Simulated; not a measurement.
# Simulated STM of W(110)-(rectangular two-atom cell)-S, longbridge site, part 3 of 3

Wanted: filled- and empty-state images of W(110)-(rectangular two-atom cell)-S, longbridge site.

Plane-wave DFT, PBE, built-in PAW (the session's first sound run).

So far, work function, upper face (eV): step 2 (relaxation) 4.72.

## 3. Band densities for the images (continued)

Level of this step: plane-wave DFT, PBE, built-in PAW; Tersoff-Hamann images.

Band density in the ca plane at fractional y = 0.000, with atoms of W and S within 0.2 Å of it.

Ten steps, logarithmic in the rise over the least value, from '0' (0.00 Å⁻³) to '9' (0.31 Å⁻³), each cell a mean:
```
99997655566778876555435666753100000000000000
89986555666668854555534677643100000000000000
88765556666667654556654566532100000000000000
87665567766666655568864444321000000000000000
77666778876666556778887643210000000000000000
77667888887665556899899753210000000000000000
77666788887665556898898643210000000000000000
77666678766666555668876543211000000000000000
88765556666666655567754455431000000000000000
89876555666668754556544566542100000000000000
89987655566668865555434677753100000000000000
99998655566788887554435625753100000000000000
```
Columns run along c (16.0 Å, from fractional 0.31 to 0.93 of the cell), rows up along a (4.5 Å). Atoms in or near the plane, at fractional coordinates: W at (0.33, 0.00), W at (0.41, 0.50), W at (0.50, 0.00), W at (0.59, 0.50), S at (0.66, 0.00).

By hand: a state at energy E under a flat barrier decays with κ = 0.512 √(barrier in eV) Å⁻¹. For the window at +0.3 V the mean barrier is 4.69 − (+0.15) = 4.54 eV, so κ = 1.09 Å⁻¹ for states at the zone centre; the fit gives 1.19 Å⁻¹. It is larger, as for states with momentum along the surface, which decay faster.

Over the biases and setpoints the corrugation runs from 0.15 to 0.63 Å.

## 4. Varying the input

A run with a changed input: it repeats the earlier run that gave the images with kpoints.mp_grid.grid from [14, 20, 1] to [4, 5, 1]; its output block differs too.

The input, input.yaml:

```yaml
crystal:
  lattice:
    - [4.4689148571, 0.0, 0.0]
    - [0.0, 3.16, 0.0]
    - [0.0, 0.0, 25.9209511456]
  atoms:
    - { symbol: W, position: [0.0, 0.0, 0.3279200656] }
    - { symbol: W, position: [0.5, 0.5, 0.3279200656] }
    - { symbol: W, position: [0.0, 0.5, 0.4141228217] }
    - { symbol: W, position: [0.5, 0.0, 0.4141228217] }
    - { symbol: W, position: [0.0, 0.0, 0.4995513161] }
    - { symbol: W, position: [0.5, 0.5, 0.5034277569] }
    - { symbol: W, position: [0.0, 0.5, 0.586174197] }
    - { symbol: W, position: [0.5, 0.0, 0.5899814448] }
    - { symbol: S, position: [0.0, 0.0, 0.6551680857] }
kpoints:
  mp_grid: { grid: [4, 5, 1] }
hamiltonian:
  xc: pbe
scf:
  occupations: { method: fermi_dirac, width: 0.05 }
  convergence: { dr2_threshold: 1.0e-09 }
  n_extra_bands: 20
efield:
  axis: 3
  dipole_correction: true
  ramp_position: 0.97
  ramp_width: 0.06
output:
  band_densities: [{ e_range: [-1.0, 0] }, { e_range: [0, 1.0] }]
  write_potential: true
  write_density: true
  volumetric_format: npy
```

Run with:

```console
dft run input.yaml --threads 2 --pin off --max-ram 3072MiB --backend cpu --events-out ev --progress --plain --runs-dir out
```

Numbers of over 12 decimals in the logs are rounded to 6 here.

Output:

```text
[...]
Crystal: 9 atoms, lattice volume = 366.050 Å³
Basis set: ecut = 420 eV, 7163 PW (Γ)
Bands: 79, of which v1, the nominal top of the filled ones, is band 59 counted from 1 (58 counted from 0)
Symmetry: 4 space group operations
[...]
k-points: 9 of 20
[...]
SCF iter   1: F=—  HF=-83977.696868 eV  |F-HF|=—  |Δ(HF+E_count)|=         —  Δρ=7.27e-3  dr2=1.80e0  ethr=1.77e-3  p=0.025 e·Å  D=1.25e-2 V/Å  ΔV_dip=-0.32 eV  dr2_dipole=5.81e-1  V_vac-E_F(+/−)=4.63/4.95 eV  ⟨swp⟩=8.6  Hψ=3414  notcnv=0  defer=22
[...]
SCF iter  12: F=-83977.625869 eV  HF=-83977.625869 eV  |F-HF|=3.52e-9  |Δ(HF+E_count)|=   1.91e-8  Δρ=5.01e-7  dr2=9.66e-10  ethr=1.00e-12  p=0.005 e·Å  D=2.24e-3 V/Å  ΔV_dip=-0.06 eV  dr2_dipole=1.45e-11  V_vac-E_F(+/−)=4.68/4.74 eV  ⟨swp⟩=12.9  Hψ=3087  notcnv=0
SCF 1 converged in 12 iterations: F = -83977.625869 eV  dr2 = 9.66e-10
[...]
SCF converged after 12 iterations
Free energy (F): -83977.625869 eV
[...]
Internal energy: -83977.592497 eV  (E = F + TS)
E sigma→0 (E₀):  -83977.609183 eV
Entropy (-TS):   -0.033372 eV (-3.708 meV/atom)
Fermi energy:    5.467622 eV
Dipole field:    D = 0.002240 V/Å  (p = 0.004531 e·Å, saw-weighted, corrected)
Work function:   Φ+ = 4.6806 eV   Φ− = 4.7387 eV
[...]
--- Band table (eV; the first three rows and the last of 9) ---
  k-point 0: bands = [... 55 lower, 4.5215, 4.8796, 5.3569, 5.5479, 6.2448, 6.3536, 6.5734, 6.6784, ... 16 higher]
  k-point 1: bands = [... 55 lower, 4.3197, 4.5146, 5.0136, 5.6301, 5.9527, 6.4712, 6.6074, 6.6413, ... 16 higher]
  k-point 2: bands = [... 55 lower, 3.7724, 4.0353, 4.6016, 4.6835, 4.8704, 5.6129, 6.0213, 6.1261, ... 16 higher]
  k-point 8: bands = [... 55 lower, 4.0653, 5.1748, 5.5071, 5.5280, 6.7181, 6.9235, 6.9687, 7.2231, ... 16 higher]
--- Band densities, each state counted as filled ---
  window                                       electrons  max residual (eV)  cut levels
  e_range: [-1, 0]                              5.500000             3.1e-6           0
  e_range: [0, 1]                               7.600000             2.5e-4           0
```

Wall time 17 s (2 threads of Intel Xeon Platinum 8488C (Sapphire Rapids), shared host); peak memory 0.79 GiB.

```csv
quantity,this run,earlier run,difference
"work function, upper face (eV)",4.681,4.686,-0.0058
"work function, lower face (eV)",4.739,4.934,-0.19
dipole along the normal (e·Å),0.004531,0.01929,-0.015
decay constant at -1 V (Å⁻¹),1.289,1.255,0.034
"corrugation at -1 V, setpoint from 3 Å (Å)",0.2877,0.5485,-0.26
decay constant at +1 V (Å⁻¹),1.171,1.144,0.027
"corrugation at +1 V, setpoint from 3 Å (Å)",0.5222,0.3448,0.18
```

What moves beyond 0.01 in its unit (for the dipole 0.5 % and 5e-5 e·Å, for corrugations under 0.1 Å a tenth of their size): dipole along the normal (-0.0148 e·Å), corrugation at -1 V, setpoint from 3 Å (-0.261 Å), work function, lower face (-0.195 eV), corrugation at +1 V, setpoint from 3 Å (+0.177 Å) and decay constant at -1 V (+0.0344 Å⁻¹), among others.

The change shows in the results, which are not taken further.

## 5. Varying the input: accuracy = "high"

Another changed input: it repeats the earlier run that gave the images with accuracy to high; its output block differs too.

Changes to input.yaml since step 4:

```diff
@@ -16,3 +16,3 @@
 kpoints:
-  mp_grid: { grid: [4, 5, 1] }
+  mp_grid: { grid: [14, 20, 1] }
 hamiltonian:
@@ -33 +33,2 @@
   volumetric_format: npy
+accuracy: high
```

Output:

```text
[...]
Crystal: 9 atoms, lattice volume = 366.050 Å³
Basis set: ecut = 420 eV, 7163 PW (Γ)
Bands: 79, of which v1, the nominal top of the filled ones, is band 59 counted from 1 (58 counted from 0)
Symmetry: 4 space group operations
[...]
k-points: 88 of 280
[...]
SCF iter   1: F=—  HF=-83977.745678 eV  |F-HF|=—  |Δ(HF+E_count)|=         —  Δρ=6.82e-3  dr2=1.29e0  ethr=1.77e-3  p=0.025 e·Å  D=1.25e-2 V/Å  ΔV_dip=-0.32 eV  dr2_dipole=3.27e-1  V_vac-E_F(+/−)=4.68/5.01 eV  ⟨swp⟩=8.6  Hψ=33190  notcnv=0  defer=268
[...]
SCF iter  11: F=-83977.690424 eV  HF=-83977.690424 eV  |F-HF|=1.31e-10  |Δ(HF+E_count)|=   1.30e-9  Δρ=1.74e-7  dr2=2.12e-10  ethr=1.00e-12  p=0.019 e·Å  D=9.54e-3 V/Å  ΔV_dip=-0.25 eV  dr2_dipole=1.01e-11  V_vac-E_F(+/−)=4.69/4.93 eV  ⟨swp⟩=13.5  Hψ=24217  notcnv=0
SCF 1 converged in 11 iterations: F = -83977.690424 eV  dr2 = 2.12e-10
[...]
SCF converged after 11 iterations
Free energy (F): -83977.690424 eV
[...]
Internal energy: -83977.650185 eV  (E = F + TS)
E sigma→0 (E₀):  -83977.670305 eV
Entropy (-TS):   -0.040240 eV (-4.471 meV/atom)
Fermi energy:    5.402706 eV
Dipole field:    D = 0.009539 V/Å  (p = 0.019297 e·Å, saw-weighted, corrected)
Work function:   Φ+ = 4.6864 eV   Φ− = 4.9337 eV
[...]
--- Band table (eV; the first three rows and the last of 88) ---
  k-point 0: bands = [... 55 lower, 4.4893, 4.8650, 5.3334, 5.5368, 6.2189, 6.3267, 6.5625, 6.6603, ... 16 higher]
  k-point 1: bands = [... 55 lower, 4.3462, 4.8684, 5.3698, 5.5799, 6.1677, 6.3914, 6.5266, 6.6838, ... 16 higher]
  k-point 2: bands = [... 55 lower, 4.1923, 4.9012, 5.2925, 5.6494, 6.1051, 6.4131, 6.5429, 6.8390, ... 16 higher]
  k-point 87: bands = [... 55 lower, 4.4002, 5.5928, 6.2007, 6.2326, 6.8277, 7.1870, 7.2106, 7.2264, ... 16 higher]
--- Band densities, each state counted as filled ---
  window                                       electrons  max residual (eV)  cut levels
  e_range: [-1, 0]                              4.721429             6.2e-6           0
  e_range: [0, 1]                               6.900000             4.8e-4           0
```

Elapsed: 2.4 min, on 2 threads; peak memory 2.6 GiB; 4.7 min of CPU time.

This step gave:

| Property | Result |
| --- | --- |
| dipole along the normal | 0.01930 e·Å |
| decay constant at -1 V | 1.254 Å⁻¹ |
| step between the vacuum levels | -0.2473 eV |

Tip height over the top atom over a1 and a2. Constant current at the density 1.768e-05 e/Å^3, sample bias -1 V.

Values in Å, 12 rows by 16 columns, each cell a mean:
```
3.22 3.20 3.17 3.11 3.04 2.95 2.86 2.79 2.76 2.79 2.87 2.96 3.05 3.12 3.17 3.21
3.20 3.18 3.15 3.09 3.02 2.93 2.84 2.77 2.75 2.78 2.85 2.94 3.03 3.10 3.15 3.19
3.17 3.15 3.12 3.06 2.99 2.90 2.82 2.75 2.73 2.76 2.83 2.91 3.00 3.07 3.12 3.16
3.13 3.12 3.08 3.03 2.95 2.87 2.79 2.73 2.71 2.74 2.80 2.88 2.96 3.03 3.09 3.12
3.10 3.08 3.05 2.99 2.92 2.84 2.76 2.71 2.69 2.71 2.77 2.85 2.93 3.00 3.05 3.09
3.08 3.06 3.03 2.97 2.90 2.82 2.75 2.70 2.68 2.70 2.76 2.83 2.91 2.98 3.03 3.07
3.08 3.07 3.04 2.98 2.91 2.83 2.76 2.70 2.68 2.71 2.76 2.84 2.92 2.99 3.04 3.07
3.11 3.10 3.06 3.01 2.93 2.85 2.78 2.72 2.70 2.72 2.78 2.86 2.94 3.01 3.07 3.10
3.15 3.14 3.10 3.04 2.97 2.89 2.80 2.74 2.72 2.75 2.81 2.90 2.98 3.05 3.10 3.14
3.18 3.17 3.13 3.08 3.01 2.92 2.83 2.76 2.74 2.77 2.84 2.93 3.01 3.09 3.14 3.17
3.21 3.19 3.16 3.10 3.03 2.94 2.85 2.78 2.75 2.79 2.86 2.95 3.04 3.11 3.16 3.20
3.22 3.21 3.17 3.12 3.04 2.95 2.86 2.79 2.76 2.80 2.87 2.96 3.05 3.12 3.18 3.21
```
Columns: a1 from 0 to 0.944; rows upwards: a2 from 0 to 0.96.

Tip height over the top atom over a1 and a2. Constant current at the density 5.641e-05 e/Å^3, sample bias +1 V.

Ten even steps from '_' (2.81 Å) to '@' (3.16 Å):
```
@@@@@@%%##**==--::::::--==**##%%@@@@
@@@@@@%%##++==--::::::--==++##%%@@@@
@@@@%%%%**++==--::::::--==++**%%%%@@
@@@@%%##**++==--::::::--==++**##%%@@
%%%%%%##**++--::::..::::--++**##%%%%
%%%%##**++==--::......::--==++**##%%
%%####**++==--::......::--==++**####
####****==--::....__....::--==****##
####**++==--::..______..::--==++**##
******++==--....______....--==++****
****++++--::..__________..::--++++**
****++==--::..__________..::--==++**
****++==--::..__________..::--==++**
****++++--::..__________..::--++++**
******++==--....______....--==++****
####**++==--::..______..::--==++**##
####****==--::....__....::--==****##
%%####**++==--::......::--==++**####
%%%%##**++==--::......::--==++**##%%
%%%%%%##**++--::::..::::--++**##%%%%
@@@@%%##**++==--::::::--==++**##%%@@
@@@@%%%%**++==--::::::--==++**%%%%@@
@@@@@@%%##++==--::::::--==++##%%@@@@
@@@@@@%%##**==--::::::--==**##%%@@@@
@@@@@@%%##**==----::----==**##%%@@@@
```
Columns: a1 from 0 to 0.944; rows upwards: a2 from 0 to 0.96.

```csv
quantity,this run,earlier run,difference
"work function, upper face (eV)",4.686,4.686,3.2e-5
"work function, lower face (eV)",4.934,4.934,7.6e-5
dipole along the normal (e·Å),0.01930,0.01929,3.6e-6
decay constant at -1 V (Å⁻¹),1.254,1.255,-5.0e-4
"corrugation at -1 V, setpoint from 3 Å (Å)",0.5458,0.5485,-0.0027
decay constant at +1 V (Å⁻¹),1.144,1.144,-4.4e-4
"corrugation at +1 V, setpoint from 3 Å (Å)",0.3428,0.3448,-0.0021
```

Nothing in the table moves by 0.01 in its unit (for the dipole 0.5 % and 5e-5 e·Å).

## 6. Summary of results

* work function: 4.69 eV
* filled states, sample bias -0.3 V, setpoint the mean density at 3 Å: corrugation 0.36 Å, highest over S
* filled states, sample bias -0.3 V, setpoint the mean density at 4.5 Å: corrugation 0.18 Å, highest over S
* filled states, sample bias -1 V, setpoint the mean density at 3 Å: corrugation 0.55 Å, highest over S
* filled states, sample bias -1 V, setpoint the mean density at 4.5 Å: corrugation 0.27 Å, highest over S
* filled states, sample bias -2 V, setpoint the mean density at 3 Å: corrugation 0.63 Å, highest over S
* filled states, sample bias -2 V, setpoint the mean density at 4.5 Å: corrugation 0.28 Å, highest over S
* empty states, sample bias +0.3 V, setpoint the mean density at 3 Å: corrugation 0.57 Å, highest over S
* empty states, sample bias +0.3 V, setpoint the mean density at 4.5 Å: corrugation 0.28 Å, highest over S
* empty states, sample bias +1 V, setpoint the mean density at 3 Å: corrugation 0.34 Å, highest over S
* empty states, sample bias +1 V, setpoint the mean density at 4.5 Å: corrugation 0.15 Å, highest over S
* empty states, sample bias +2 V, setpoint the mean density at 3 Å: corrugation 0.44 Å, highest over S
* empty states, sample bias +2 V, setpoint the mean density at 4.5 Å: corrugation 0.19 Å, highest over S

In words: The bright spots lie over S in the filled states and over S in the empty states, with corrugations from 0.15 to 0.63 Å. Between 3 and 5 Å the density falls as exp(−2κz) with κ from 1.04 to 1.31 Å⁻¹, so the current drops by a factor of 8.1 to 14 per ångström. The Tersoff-Hamann model takes an s-wave tip and leaves out forces between tip and sample. The in-plane cell was held at the value typed in, not relaxed. Spin-orbit coupling is left out, which matters for the bands of elements this heavy.

[Logs are printed without paths, hosts, clocks, repeated set-up lines and the standing remarks that a program may print on its own settings, such as how far it seeks lower states.]

[Hosts, paths, dates, database ids (printed as entryN), source tags and the programs' standing remarks are cut or masked in the printed files.]
